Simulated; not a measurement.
# Simulated STM of Pd(111)-(2x2)-Bi, hcp site, part 2 of 3

Aim: Tersoff-Hamann images and vacuum spectra of Pd(111)-(2x2)-Bi, hcp site.

Plane-wave DFT, PBE, built-in PAW (the session's first sound run).

So far, work function, upper face (eV): step 2 (relaxing the slab) 3.83.

**3. Images and spectra**

This step: plane-wave DFT, PBE, built-in PAW; Tersoff-Hamann images.

In the Tersoff-Hamann model the current follows the density of the states between the Fermi level and the bias, at the tip's place. That density is a faint tail, so the mesh is dense, empty bands are added and converged tightly, and narrow windows give the spectrum.

The input, input.yaml:

```yaml
crystal:
  lattice:
    - [5.5012907576, 0.0, 0.0]
    - [2.7506453788, 4.7642575497, 0.0]
    - [0.0, 0.0, 26.1962055208]
  atoms:
    - { symbol: Pd, position: [0.0, 0.0, 0.3244744737] }
    - { symbol: Pd, position: [0.0, 0.5, 0.3244744737] }
    - { symbol: Pd, position: [0.5, 0.0, 0.3244744737] }
    - { symbol: Pd, position: [0.5, 0.5, 0.3244744737] }
    - { symbol: Pd, position: [0.1666666667, 0.1666666667, 0.4102079799] }
    - { symbol: Pd, position: [0.1666666667, 0.6666666667, 0.4102079799] }
    - { symbol: Pd, position: [0.6666666667, 0.1666666667, 0.4102079799] }
    - { symbol: Pd, position: [0.6666666667, 0.6666666667, 0.4102079799] }
    - { symbol: Pd, position: [0.3333333333, 0.3333333333, 0.4979779608] }
    - { symbol: Pd, position: [0.3324026643, 0.8337986679, 0.4985030434] }
    - { symbol: Pd, position: [0.8337986679, 0.3324026643, 0.4985030434] }
    - { symbol: Pd, position: [0.8337986679, 0.8337986679, 0.4985030434] }
    - { symbol: Pd, position: [0.0, 0.0, 0.5880391094] }
    - { symbol: Pd, position: [-0.0070039067, 0.5035019534, 0.5869914906] }
    - { symbol: Pd, position: [0.5035019534, -0.0070039067, 0.5869914906] }
    - { symbol: Pd, position: [0.5035019534, 0.5035019534, 0.5869914906] }
    - { symbol: Bi, position: [0.3333333333, 0.3333333333, 0.666483631] }
kpoints:
  mp_grid: { grid: [12, 12, 1] }
hamiltonian:
  xc: pbe
scf:
  occupations: { method: fermi_dirac, width: 0.05 }
  convergence: { dr2_threshold: 1.0e-09 }
  n_extra_bands: 33
efield:
  axis: 3
  dipole_correction: true
  ramp_position: 0.97
  ramp_width: 0.06
output:
  band_densities:
    - { e_range: [-0.05, 0] }
    - { e_range: [-0.4, 0] }
    - { e_range: [-1.2, 0] }
    - { e_range: [0, 0.05] }
    - { e_range: [0, 0.4] }
    - { e_range: [0, 1.2] }
    - { e_range: [-2.0, -1.8] }
    - { e_range: [-1.8, -1.6] }
    - { e_range: [-1.6, -1.4] }
    - { e_range: [-1.4, -1.2] }
    - { e_range: [-1.2, -1.0] }
    - { e_range: [-1.0, -0.8] }
    - { e_range: [-0.8, -0.6] }
    - { e_range: [-0.6, -0.4] }
    - { e_range: [-0.4, -0.2] }
    - { e_range: [-0.2, 0.0] }
    - { e_range: [0.0, 0.2] }
    - { e_range: [0.2, 0.4] }
    - { e_range: [0.4, 0.6] }
    - { e_range: [0.6, 0.8] }
    - { e_range: [0.8, 1.0] }
    - { e_range: [1.0, 1.2] }
    - { e_range: [1.2, 1.4] }
    - { e_range: [1.4, 1.6] }
    - { e_range: [1.6, 1.8] }
    - { e_range: [1.8, 2.0] }
  band_residual_tolerance: 0.0001
  dos: { projected: true, e_range: [-5, 4] }
  write_potential: true
  write_density: true
  volumetric_format: npy
```

The run is started by

```
$ dft run input.yaml --threads 4 --pin off --max-ram 12288MiB --backend cpu --events-out ev --progress --plain --runs-dir out
```

Numbers of over 12 decimals in the logs are rounded to 6 here.

The log of the run:

```text
[...]
Crystal: 17 atoms, lattice volume = 686.591 Å³
Basis set: ecut = 420 eV, 13389 PW (Γ)
Bands: 185, of which v1, the nominal top of the filled ones, is band 152 counted from 1 (151 counted from 0)
Symmetry: 6 space group operations
[...]
k-points: 19 of 144 (time reversal used)
[...]
SCF iter   1: F=—  HF=-123959.493631 eV  |F-HF|=—  |Δ(HF+E_count)|=         —  Δρ=1.13e-2  dr2=1.03e1  ethr=1.77e-3  p=0.282 e·Å  D=7.43e-2 V/Å  ΔV_dip=-1.95 eV  dr2_dipole=2.61e0  V_vac-E_F(+/−)=3.04/4.99 eV  ⟨swp⟩=7.3  Hψ=14828  notcnv=0  defer=228
[...]
SCF iter  15: F=-123959.254012 eV  HF=-123959.254012 eV  |F-HF|=3.93e-10  |Δ(HF+E_count)|=  7.42e-10  Δρ=1.85e-7  dr2=4.21e-10  ethr=1.00e-12  p=0.205 e·Å  D=5.40e-2 V/Å  ΔV_dip=-1.42 eV  dr2_dipole=3.96e-12  V_vac-E_F(+/−)=3.84/5.25 eV  ⟨swp⟩=20.0  Hψ=15297  notcnv=0
SCF 1 converged in 15 iterations: F = -123959.254012 eV  dr2 = 4.21e-10
[...]
SCF converged after 15 iterations
Free energy (F): -123959.254012 eV
[...]
Internal energy: -123958.986045 eV  (E = F + TS)
E sigma→0 (E₀):  -123959.120029 eV
Entropy (-TS):   -0.267966 eV (-15.763 meV/atom)
Fermi energy:    4.552189 eV
Dipole field:    D = 0.054025 V/Å  (p = 0.204990 e·Å, saw-weighted, corrected)
Work function:   Φ+ = 3.8379 eV   Φ− = 5.2532 eV
[...]
--- Band table (eV; the first three rows and the last of 19) ---
  k-point 0: bands = [... 148 lower, 4.7498, 4.7664, 4.7664, 4.8930, 4.8947, 4.8947, 5.4514, 5.4514, ... 29 higher]
  k-point 1: bands = [... 148 lower, 4.6826, 4.6951, 4.7158, 4.7935, 4.8059, 4.8423, 5.2693, 5.4474, ... 29 higher]
  k-point 2: bands = [... 148 lower, 4.5272, 4.5857, 4.6812, 4.7019, 4.7035, 4.8751, 4.9365, 5.4332, ... 29 higher]
  k-point 18: bands = [... 148 lower, 4.2674, 4.2966, 4.3048, 4.3177, 4.3296, 4.3653, 4.3815, 4.3818, ... 29 higher]
--- Band densities, each state counted as filled ---
  window                                       electrons  max residual (eV)  cut levels
  e_range: [-0.05, 0]                           1.583333             3.1e-6           0
  e_range: [-0.4, 0]                           15.347222             3.1e-6           0
  e_range: [-1.2, 0]                           42.722222             3.1e-6           0
  e_range: [0, 0.05]                            1.305556             6.0e-6           0
  e_range: [0, 0.4]                             6.652778             1.8e-5           0
  e_range: [0, 1.2]                            11.750000             4.3e-5           0
  e_range: [-2, -1.8]                           5.875000             2.1e-6           0
  e_range: [-1.8, -1.6]                         6.847222             2.0e-6           0
  e_range: [-1.6, -1.4]                         6.500000             1.9e-6           0
  e_range: [-1.4, -1.2]                         5.291667             1.8e-6           0
  e_range: [-1.2, -1]                           7.777778             1.7e-6           0
  e_range: [-1, -0.8]                           7.625000             1.5e-6           0
  e_range: [-0.8, -0.6]                         5.180556             1.5e-6           0
  e_range: [-0.6, -0.4]                         6.791667             1.8e-6           0
  e_range: [-0.4, -0.2]                         6.791667             1.7e-6           0
  e_range: [-0.2, 0]                            8.555556             3.1e-6           0
  e_range: [0, 0.2]                             5.055556             1.2e-5           0
  e_range: [0.2, 0.4]                           1.597222             1.8e-5           0
  e_range: [0.4, 0.6]                           1.402778             4.3e-5           0
  e_range: [0.6, 0.8]                           1.583333             3.8e-5           0
  e_range: [0.8, 1]                             1.527778             3.2e-5           0
  e_range: [1, 1.2]                             0.583333             6.9e-6           0
  e_range: [1.2, 1.4]                           0.750000             2.0e-5           0
  e_range: [1.4, 1.6]                           1.222222             1.7e-5           0
  e_range: [1.6, 1.8]                           1.250000             1.7e-5           0
  e_range: [1.8, 2]                             0.625000             2.0e-5           0
```

It took 72 s on 4 threads of AMD EPYC 9R14 (Zen 4), shared host; peak memory 4.1 GiB; 4.7 min of CPU time.

In the SCF lines HF is the Harris–Foulkes energy and dr2 the Hartree energy of the density residual, in eV; the loop may stop once dr2 is under the threshold and the program's other checks hold. Hψ counts applications of the Hamiltonian.

This step gave:

| Property | Result |
| --- | --- |
| energy at zero smearing | -123959.1200 eV |
| work function, upper face | 3.838 eV |
| work function, lower face | 5.253 eV |
| dipole along the normal | 0.2050 e·Å |
| decay constant at -0.05 V | 1.160 Å⁻¹ |
| decay constant at -0.4 V | 1.109 Å⁻¹ |
| decay constant at -1.2 V | 1.147 Å⁻¹ |
| decay constant at +0.05 V | 1.120 Å⁻¹ |
| decay constant at +0.4 V | 1.006 Å⁻¹ |
| decay constant at +1.2 V | 0.9758 Å⁻¹ |
| step between the vacuum levels | -1.415 eV |

Tip height over the top atom over a1 and a2. Constant current at the density 1.028e-05 e/Å^3, sample bias +0.05 V.

Values in Å, 12 rows by 16 columns, each cell a mean:
```
2.72 2.72 2.73 2.75 2.78 2.81 2.84 2.86 2.88 2.88 2.86 2.83 2.80 2.77 2.74 2.73
2.78 2.79 2.78 2.77 2.75 2.73 2.71 2.70 2.69 2.69 2.69 2.69 2.70 2.71 2.73 2.76
2.86 2.89 2.90 2.88 2.83 2.77 2.70 2.64 2.57 2.54 2.53 2.55 2.60 2.66 2.73 2.80
2.96 3.02 3.05 3.05 3.01 2.95 2.86 2.75 2.62 2.52 2.46 2.46 2.53 2.63 2.75 2.86
3.02 3.10 3.15 3.17 3.16 3.11 3.03 2.93 2.78 2.65 2.54 2.48 2.52 2.63 2.76 2.89
3.05 3.15 3.22 3.26 3.27 3.25 3.19 3.10 2.97 2.83 2.69 2.58 2.56 2.63 2.76 2.90
3.04 3.16 3.25 3.31 3.34 3.34 3.31 3.25 3.14 3.02 2.88 2.75 2.65 2.66 2.75 2.88
2.99 3.12 3.22 3.30 3.36 3.37 3.36 3.32 3.24 3.13 3.01 2.88 2.75 2.70 2.74 2.84
2.92 3.04 3.15 3.25 3.32 3.35 3.36 3.34 3.28 3.20 3.10 2.98 2.84 2.76 2.74 2.79
2.82 2.92 3.03 3.13 3.22 3.27 3.30 3.30 3.27 3.21 3.13 3.03 2.90 2.81 2.75 2.75
2.75 2.82 2.90 2.99 3.09 3.15 3.19 3.21 3.19 3.16 3.10 3.02 2.91 2.82 2.75 2.72
2.70 2.73 2.78 2.85 2.93 2.99 3.04 3.06 3.07 3.05 3.01 2.96 2.88 2.81 2.75 2.71
```
Columns: a1 from 0 to 0.95; rows upwards: a2 from 0 to 0.95.

Tip height over the top atom over a1 and a2. Constant current at the density 1.059e-04 e/Å^3, sample bias +0.4 V.

Ten even steps from '_' (2.54 Å) to '@' (3.37 Å):
```
______....::--======++++======--::....__
______......::::--------------::::......
..............::::::::::::::::::::......
::------::::::::..................::::::
--========----::::....________....::::--
==++++++++++====--::..__________..::--==
++************++==--::..________..::--==
++**##########**++==--::..______..::--==
**####%%%%%%%%####**++--::..____..::--++
**##%%%%%%@@%%%%%%##**++--::......::--++
**##%%%%@@@@@@@@%%%%##**==--::....::--==
++##%%%%@@@@@@@@@@%%%%##++==--::..::--==
++**##%%@@@@@@@@@@@@%%##**++==::::::::==
==**##%%%%@@@@@@@@@@%%%%##**==--::..::--
--++**##%%@@@@@@@@@@@@%%##**++--::....::
::==++**##%%%%@@@@@@%%%%##**++==::......
..--==++**##%%%%%%%%%%%%##**++==--......
__..--==++**####%%%%%%####**++==--..____
____..--==++****########****++==--..____
______..::--==++++******++++==--::..____
```
Columns: a1 from 0 to 0.95; rows upwards: a2 from 0 to 0.95.

Tip height over the top atom over a1 and a2. Constant current at the density 2.504e-05 e/Å^3, sample bias +1.2 V.

Values in Å, 12 rows by 16 columns, each cell a mean:
```
4.32 4.32 4.34 4.36 4.39 4.42 4.44 4.46 4.47 4.47 4.46 4.44 4.41 4.38 4.36 4.33
4.37 4.37 4.37 4.37 4.38 4.38 4.38 4.39 4.39 4.39 4.39 4.38 4.38 4.37 4.37 4.37
4.43 4.44 4.44 4.44 4.42 4.40 4.38 4.36 4.34 4.32 4.32 4.33 4.34 4.37 4.39 4.41
4.49 4.52 4.53 4.53 4.52 4.49 4.45 4.41 4.35 4.32 4.29 4.29 4.32 4.36 4.41 4.45
4.53 4.57 4.60 4.61 4.60 4.58 4.54 4.49 4.43 4.37 4.32 4.30 4.32 4.36 4.42 4.47
4.55 4.60 4.64 4.66 4.67 4.65 4.62 4.58 4.51 4.45 4.39 4.34 4.33 4.36 4.42 4.48
4.55 4.61 4.66 4.69 4.71 4.71 4.69 4.66 4.60 4.54 4.47 4.41 4.36 4.37 4.41 4.47
4.52 4.58 4.64 4.68 4.72 4.72 4.72 4.69 4.65 4.59 4.53 4.46 4.40 4.38 4.39 4.44
4.47 4.54 4.60 4.65 4.69 4.71 4.72 4.71 4.67 4.63 4.57 4.50 4.43 4.38 4.37 4.40
4.40 4.46 4.52 4.58 4.64 4.67 4.68 4.68 4.66 4.63 4.58 4.52 4.45 4.39 4.36 4.36
4.34 4.39 4.44 4.50 4.56 4.60 4.62 4.63 4.63 4.60 4.57 4.52 4.45 4.39 4.35 4.33
4.31 4.33 4.37 4.42 4.47 4.51 4.54 4.56 4.56 4.55 4.53 4.49 4.44 4.39 4.35 4.32
```
Columns: a1 from 0 to 0.95; rows upwards: a2 from 0 to 0.95.

Tip height over the top atom over a1 and a2. Constant current at the density 7.236e-06 e/Å^3, sample bias -0.05 V.

Values in Å, 12 rows by 16 columns, each cell a mean:
```
2.78 2.78 2.79 2.80 2.82 2.84 2.86 2.88 2.89 2.89 2.88 2.86 2.83 2.81 2.79 2.78
2.83 2.84 2.83 2.82 2.79 2.77 2.75 2.73 2.73 2.72 2.72 2.72 2.74 2.75 2.78 2.81
2.90 2.93 2.93 2.92 2.87 2.81 2.74 2.68 2.61 2.58 2.57 2.59 2.64 2.70 2.77 2.84
2.98 3.03 3.06 3.06 3.02 2.96 2.88 2.78 2.65 2.56 2.50 2.50 2.57 2.67 2.78 2.88
3.02 3.10 3.14 3.16 3.15 3.11 3.04 2.94 2.81 2.68 2.58 2.52 2.56 2.66 2.79 2.91
3.05 3.14 3.20 3.24 3.24 3.22 3.17 3.10 2.98 2.85 2.72 2.62 2.60 2.67 2.79 2.92
3.04 3.14 3.22 3.27 3.30 3.30 3.27 3.22 3.13 3.02 2.90 2.78 2.69 2.70 2.78 2.90
3.00 3.11 3.20 3.26 3.31 3.32 3.31 3.28 3.21 3.12 3.02 2.90 2.79 2.75 2.78 2.87
2.94 3.05 3.14 3.22 3.28 3.31 3.32 3.30 3.25 3.18 3.10 3.00 2.88 2.80 2.78 2.83
2.87 2.95 3.04 3.13 3.20 3.24 3.26 3.26 3.24 3.19 3.12 3.04 2.94 2.85 2.80 2.80
2.80 2.86 2.94 3.01 3.09 3.14 3.17 3.18 3.17 3.14 3.10 3.03 2.94 2.87 2.81 2.78
2.77 2.79 2.83 2.89 2.95 3.00 3.04 3.06 3.07 3.05 3.02 2.98 2.91 2.86 2.81 2.77
```
Columns: a1 from 0 to 0.95; rows upwards: a2 from 0 to 0.95.

Density over a1 and a2. Constant height 4.5 Å over the top atom, sample bias +0.4 V.

Ten even steps from '_' (3.91 × 1e-6 e/Å³) to '@' (8.18 × 1e-6 e/Å³):
```
__________....::::::::::::::::....______
____________......................______
________________................________
..............______________________....
..::::::::........________________......
::----------::::....______________....::
----========----::....____________....::
--==++++++++++==--::....__________....::
--==++********++==--::....________....::
==++**####%%####**++==::....______....::
--++**##%%@@@@%%##**++--::....____....::
--==**##%%@@@@@@%%##**==--::....__....::
--==++##%%@@@@@@@@%%##++==--::..____..::
::--++**##@@@@@@@@@@##**++--::....__....
..--==++**%%@@@@@@@@%%**++==--....____..
..::--==++**##%%%%%%##**++==--::..______
__..::--==++**########**++==--::..______
____..::--==++++******++++==--::..______
______..::----====++++====----::..______
________....::------==------::....______
```
Columns: a1 from 0 to 0.95; rows upwards: a2 from 0 to 0.95.

Table of local density of states 4 A over the top atom by energy, zero at the Fermi level; values in e/(Å³ eV):

| energy (eV) | mean over the cell | over Bi (atom 17) | over Pd (atom 13) |
| --- | --- | --- | --- |
| -1.90 | 8.3e-6 | 2.3e-5 | 3.2e-6 |
| -1.70 | 4.6e-6 | 1.3e-5 | 1.5e-6 |
| -1.50 | 5.6e-6 | 1.4e-5 | 2.5e-6 |
| -1.30 | 7.0e-6 | 1.6e-5 | 4.0e-6 |
| -1.10 | 1.2e-5 | 2.8e-5 | 5.4e-6 |
| -0.90 | 1.5e-5 | 3.6e-5 | 7.0e-6 |
| -0.70 | 1.1e-5 | 2.8e-5 | 4.1e-6 |
| -0.50 | 1.1e-5 | 2.2e-5 | 6.5e-6 |
| -0.30 | 1.1e-5 | 2.7e-5 | 5.4e-6 |
| -0.10 | 1.7e-5 | 3.6e-5 | 1.1e-5 |
| -0.03 | 1.5e-5 | 2.7e-5 | 1.2e-5 |
| 0.03 | 2.3e-5 | 4.4e-5 | 1.7e-5 |
| 0.10 | 2.6e-5 | 4.8e-5 | 1.6e-5 |
| 0.30 | 4.7e-5 | 7.9e-5 | 3.4e-5 |
| 0.50 | 7.0e-5 | 1.4e-4 | 4.2e-5 |
| 0.70 | 6.4e-5 | 1.0e-4 | 4.3e-5 |
| 0.90 | 4.7e-5 | 7.4e-5 | 3.1e-5 |
| 1.10 | 8.0e-5 | 1.6e-4 | 4.6e-5 |
| 1.30 | 5.7e-5 | 1.5e-4 | 1.9e-5 |
| 1.50 | 9.6e-5 | 1.6e-4 | 6.4e-5 |
| 1.70 | 8.6e-5 | 1.5e-4 | 6.1e-5 |
| 1.90 | 1.1e-4 | 2.3e-4 | 4.6e-5 |

States from -1.2 to 0 eV. Table of planar mean of the window's density by height over the top atom:

| height over the top atom (Å) | planar mean of the window's density (e/Å³) |
| --- | --- |
| 1.50 | 0.00369 |
| 1.75 | 0.00227 |
| 2.00 | 0.00135 |
| 2.25 | 7.9e-4 |
| 2.50 | 4.5e-4 |
| 2.75 | 2.6e-4 |
| 3.00 | 1.5e-4 |
| 3.25 | 8.4e-5 |
| 3.50 | 4.8e-5 |
| 3.75 | 2.7e-5 |
| 4.00 | 1.5e-5 |
| 4.25 | 8.5e-6 |
| 4.50 | 4.8e-6 |
| 4.75 | 2.7e-6 |
| 5.00 | 1.5e-6 |
| 5.25 | 8.5e-7 |
| 5.50 | 4.8e-7 |
| 5.75 | 2.7e-7 |
| 6.00 | 1.5e-7 |
| 6.25 | 8.6e-8 |
| 6.50 | 4.9e-8 |
| 6.75 | 2.8e-8 |
| 7.00 | 1.6e-8 |

Projected DOS per atom over height of the atomic layer and energy from the Fermi level. Layers: Pd4 Pd4 Pd4 Pd4 Bi from below.

Ten even steps from '0' (0.01 states/eV) to '9' (2.82 states/eV), each cell a mean:
```
00000
00000
00000
00000
00000
00001
00001
00016
00015
56533
98742
85662
85772
74672
85572
98882
78783
44673
45551
57561
48861
14431
```
Columns: height of the atomic layer (Å) from 8.5 to 17.5 (not evenly spaced); rows upwards: energy from the Fermi level (eV) from -4.97 to 3.92.

Band density in the ca plane at fractional y = 0.332, with atoms of Pd and Bi within 0.2 Å of it.

Ten steps, logarithmic in the rise over the least value, from '0' (0.000 Å⁻³) to '9' (0.065 Å⁻³), each cell a mean:
```
32100243213588641133310000000000000000000000
11000011125899862011100000000000000000000000
11000011025899963001000000000000000000000000
21100133114789752122110000000000000000000000
43201455311466521245421111100000000000000000
65313676310122211256531111110000000000000000
66313676311122111255521222221000000000000000
44201465312466421244311222221100000000000000
21000133125799752122111111121100000000000000
10000011036999973011111122111100000000000000
11000122125899862011111111121100000000000000
32101354313588631133211211221100000000000000
55312576311344311245421222221000000000000000
66313676310111101356531122211000000000000000
55212565311244311256521111110000000000000000
```
Columns run along c (16.0 Å, from fractional 0.32 to 0.93 of the cell), rows up along a (5.5 Å). Atoms in or near the plane, at fractional coordinates: Pd at (0.50, 0.33), Pd at (0.50, 0.83), Bi at (0.67, 0.33).

Band density in the ca plane at fractional y = 0.332, with atoms of Pd and Bi within 0.2 Å of it.

Ten steps, logarithmic in the rise over the least value, from '0' (0.00 Å⁻³) to '9' (0.58 Å⁻³), each cell a mean:
```
33211333213688642123211000000000000000000000
11100111125899863111100000000000000000000000
11000111025999963111100000000000000000000000
22101223214788752122110000000000000000000000
44212455412466531134321000000000000000000000
65313666421122211245421111100000000000000000
65313666421122210245421111111000000000000000
54212454312466531134311111221000000000000000
22101222114799752111111111121100000000000000
11000011025999962000011011012100000000000000
11100111125899862011111111111100000000000000
33212344313677641122211111121100000000000000
55313565421344311244421111111000000000000000
66414676420122110245531111110000000000000000
65313565421344321245421110000000000000000000
```
Columns run along c (16.0 Å, from fractional 0.32 to 0.93 of the cell), rows up along a (5.5 Å). Atoms in or near the plane, at fractional coordinates: Pd at (0.50, 0.33), Pd at (0.50, 0.83), Bi at (0.67, 0.33).

Band density in the ca plane at fractional y = 0.332, with atoms of Pd and Bi within 0.2 Å of it.

Values in Å⁻³, 8 rows by 16 columns, each cell a mean:
```
0.0 0.0 0.0 0.1 0.8 0.4 0.0 0.0 0.0 0.0 0.0 0.0 0.0 0.0 0.0 0.0
0.0 0.0 0.0 0.1 1.1 0.5 0.0 0.0 0.0 0.0 0.0 0.0 0.0 0.0 0.0 0.0
0.1 0.0 0.2 0.0 0.2 0.1 0.1 0.1 0.0 0.0 0.0 0.0 0.0 0.0 0.0 0.0
0.2 0.1 0.2 0.1 0.1 0.0 0.1 0.1 0.0 0.0 0.0 0.0 0.0 0.0 0.0 0.0
0.0 0.0 0.0 0.1 0.8 0.4 0.0 0.0 0.0 0.0 0.0 0.0 0.0 0.0 0.0 0.0
0.0 0.0 0.0 0.1 1.1 0.5 0.0 0.0 0.0 0.0 0.0 0.0 0.0 0.0 0.0 0.0
0.1 0.0 0.2 0.0 0.2 0.1 0.1 0.1 0.0 0.0 0.0 0.0 0.0 0.0 0.0 0.0
0.2 0.1 0.2 0.1 0.1 0.0 0.1 0.1 0.0 0.0 0.0 0.0 0.0 0.0 0.0 0.0
```
Columns run along c (16.0 Å, from fractional 0.32 to 0.93 of the cell), rows up along a (5.5 Å). Atoms in or near the plane, at fractional coordinates: Pd at (0.50, 0.33), Pd at (0.50, 0.83), Bi at (0.67, 0.33).

By hand: a state at energy E under a flat barrier decays with κ = 0.512 √(barrier in eV) Å⁻¹. For the window at +0.05 V the mean barrier is 3.84 − (+0.03) = 3.81 eV, so κ = 1.00 Å⁻¹ for states at the zone centre; the fit gives 1.12 Å⁻¹. It is larger, as for states with momentum along the surface, which decay faster.

Over the biases and setpoints the corrugation runs from 0.36 to 1.2 Å.

(Part 2 of 3 ends here.)

[Logs are printed without paths, hosts, clocks, repeated set-up lines and the standing remarks that a program may print on its own settings, such as how far it seeks lower states.]

[Hosts, paths, dates, database ids (printed as entryN), source tags and the programs' standing remarks are cut or masked in the printed files.]
